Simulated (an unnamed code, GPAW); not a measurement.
# Screening of a field by 1T-BiTeI monolayer, part 3 of 3

Wanted: the out-of-plane polarisability of 1T-BiTeI monolayer.

GPAW 26.7.0 and the unnamed code; unnamed-code plane waves; layer without images along its normal, relaxation of atoms and in-plane cell (the session's first sound run).

So far. Step 5 (Field on): The dipole is now -0.0221 e Å, against 0.034 in the run without a field. Step 8 (In a field): The dipole is now 0.0906 e Å, against 0.034 in the run without a field.

**9. Field on**

Level of this step: GPAW, PAW setups; slab in vacuum (GPAW).

run.py

```python
import json
import numpy as np
from ase import Atoms
from gpaw import GPAW, PW
from gpaw.external import ConstantElectricField

slab = Atoms(
    ['I', 'Bi', 'Te'],
    positions=[
        [2.21007, 1.27598, 9.00000],
        [-0.00000, 0.00000, 11.06906],
        [-0.00000, 2.55197, 12.77454]],
    cell=[[4.42014, 0.0, -0.0], [-2.21007, 3.82795, -0.0], [-0.0, -0.0, 21.7745]],
    pbc=[True, True, False])

slab.calc = GPAW(mode=PW(400), xc='PBE', kpts={'size': (9, 9, 1), 'gamma': True},
                 occupations={'name': 'fermi-dirac', 'width': 0.05}, nbands='140%',
                 convergence={'density': 1e-05}, maxiter=200,
                 poissonsolver={'dipolelayer': 'xy'},
                 external=ConstantElectricField(0.2, [0, 0, 1]),
                 symmetry={'tolerance': 1e-3}, txt='slab.txt')
result = {}
energy = slab.get_potential_energy()
fermi = slab.calc.get_fermi_level()
v = slab.calc.get_electrostatic_potential().mean((0, 1)) - fermi
n = slab.calc.get_pseudo_density().mean((0, 1))
L = slab.cell[2, 2]
z = np.arange(len(v)) * L / len(v)
low, high = slab.positions[:, 2].min(), slab.positions[:, 2].max()
below, above = np.interp([low - 6.8, high + 6.8], z, v)
slopes = [np.interp(x, z, np.gradient(v, z)) for x in (low - 6.8, high + 6.8)]
eps = np.array([[slab.calc.get_eigenvalues(k, s) for k in range(len(slab.calc.get_ibz_k_points()))]
                for s in range(slab.calc.get_number_of_spins())]) - fermi
top, bottom = eps[eps < 0].max(), eps[eps > 0].min()
dipole = slab.get_dipole_moment()[2]
print(f'energy {energy:.4f} eV, Fermi level {fermi:.4f} eV, dipole {dipole:.5f} e A')
print(f'potential 6.8 A off the faces, from the Fermi level: lower {below:.4f} eV, upper {above:.4f} eV')
print(f'slope of the potential there: lower {slopes[0]:.5f}, upper {slopes[1]:.5f} eV/A')
print(f'nearest levels on the mesh: {top:.4f} and {bottom:.4f} eV')
print('magnetic moment', round(slab.get_magnetic_moment(), 3))
result.update(energy=energy, fermi=fermi, dipole=dipole, below=below, above=above, slopes=slopes, edges=[top, bottom],
              z=z.tolist(), v=v.tolist(), n=n.tolist(), positions=slab.positions.tolist(),
              forces=slab.get_forces(apply_constraint=False).tolist(), moments=slab.get_magnetic_moments().tolist())
json.dump(result, open('result.json', 'w'))
```

Command:

```
OMP_NUM_THREADS=1 OPENBLAS_NUM_THREADS=1 python run.py
```

What it wrote:

```text
energy -10.4415 eV, Fermi level -2.0407 eV, dipole 0.14689 e A
potential 6.8 A off the faces, from the Fermi level: lower 5.8028 eV, upper 4.2311 eV
slope of the potential there: lower 0.00016, upper 0.00016 eV/A
nearest levels on the mesh: -0.8073 and 0.6955 eV
magnetic moment 0.0
```

Table of electrostatic potential energy of an electron (without an applied field's), less the Fermi level, planar mean by z:

```
z (Å)  electrostatic potential energy of an electron (without an applied field's), less the Fermi level, planar mean (eV)
  0.0                                                                                                                5.02
  0.5                                                                                                                5.80
  1.0                                                                                                                5.80
  1.5                                                                                                                5.80
  2.0                                                                                                                5.80
  2.5                                                                                                                5.80
  3.0                                                                                                                5.80
  3.5                                                                                                                5.80
  4.0                                                                                                                5.80
  4.5                                                                                                                5.80
  5.0                                                                                                                5.80
  5.5                                                                                                                5.80
  6.0                                                                                                                5.79
  6.5                                                                                                                5.77
  7.0                                                                                                                5.67
  7.5                                                                                                                5.22
  8.0                                                                                                                3.33
  8.5                                                                                                               -3.37
  9.0                                                                                                               -11.6
  9.5                                                                                                               -4.55
 10.0                                                                                                              -0.215
 10.5                                                                                                               -4.59
 11.0                                                                                                               -12.6
 11.5                                                                                                               -7.94
 12.0                                                                                                               -3.99
 12.5                                                                                                               -9.97
 13.0                                                                                                               -10.1
 13.5                                                                                                              -0.986
 14.0                                                                                                                2.88
 14.5                                                                                                                3.90
 15.0                                                                                                                4.15
 15.5                                                                                                                4.21
 16.0                                                                                                                4.23
 16.5                                                                                                                4.23
 17.0                                                                                                                4.23
 17.5                                                                                                                4.23
 18.0                                                                                                                4.23
 18.5                                                                                                                4.23
 19.0                                                                                                                4.23
 19.5                                                                                                                4.23
 20.0                                                                                                                4.23
 20.5                                                                                                                4.23
 21.0                                                                                                                4.23
 21.5                                                                                                                4.44
```

The dipole is now 0.147 e Å, against 0.034 in the run without a field.

**10. Field on**

run.py, as its differences from that of step 9:

```diff
@@ -19,3 +19,3 @@
                  poissonsolver={'dipolelayer': 'xy'},
-                 external=ConstantElectricField(0.2, [0, 0, 1]),
+                 external=ConstantElectricField(0.3, [0, 0, 1]),
                  symmetry={'tolerance': 1e-3}, txt='slab.txt')
```

What it wrote:

```text
energy -10.4590 eV, Fermi level -2.0367 eV, dipole 0.20316 e A
potential 6.8 A off the faces, from the Fermi level: lower 6.0992 eV, upper 3.9255 eV
slope of the potential there: lower 0.00023, upper 0.00022 eV/A
nearest levels on the mesh: -0.8047 and 0.6923 eV
magnetic moment 0.0
```

The dipole is now 0.203 e Å, against 0.034 in the run without a field.

**11. The series**

The members are put on one axis.

This step: induced dipole against applied field (GPAW 26.7.0).

Dipole along the normal against field:

```
field (V/Å)  dipole along the normal (e·Å)
     -0.200                        -0.0785
     -0.100                        -0.0221
     -0.050                        0.00611
      0.000                         0.0341
      0.050                         0.0625
      0.100                         0.0906
      0.200                          0.147
      0.300                          0.203
```

**12. Results**

```json
{
  "work function, upper and lower face (Fermi level placed in the gap by the smearing)": "4.848 and 5.215 eV",
  "ionisation energy from the upper face (highest filled level on the mesh)": "5.66 eV",
  "electron affinity from the upper face (lowest empty Kohn-Sham level on the mesh)": "4.15 eV",
  "dipole along the normal": "0.0341 e Å",
  "induced dipole per field": "0.563 e Å per V/Å",
  "out-of-plane polarisability per area, α/(ε0 A)": "6.02 Å"
}
```

**Reading.** The field induces 0.563 e Å per V/Å, a polarisable thickness α/(ε0 A) of 6.02 Å beside 3.77 Å between the outermost nuclei. A perfect conductor would give the distance between its two image planes; a dielectric of thickness t gives t(1 - 1/ε). The two faces differ by 0.37 eV, the step that the slab's dipole makes (e p/(ε0 A) gives 0.36 eV), so the dipole layer is needed. The levels nearest the Fermi level on the mesh lie 1.51 eV apart, so the slab is gapped there: the smearing puts the Fermi level inside the gap, and from either face the ionisation energy is the work function plus 0.81 eV. Both are Kohn-Sham levels on the mesh, and semilocal gaps are too small, so the affinity tends to come out too large and the ionisation energy too small. The induced dipole is linear in the field over this range. With elements this heavy, spin-orbit coupling can move band edges by tenths of an eV. The layer's cell and atoms come from the relaxation; spin-orbit coupling and temperature are left out.

[Logs are printed without paths, hosts, clocks, repeated set-up lines and the standing remarks that a program may print on its own settings, such as how far it seeks lower states.]

[Hosts, paths, dates, database ids (printed as entryN), source tags and the programs' standing remarks are cut or masked in the printed files.]
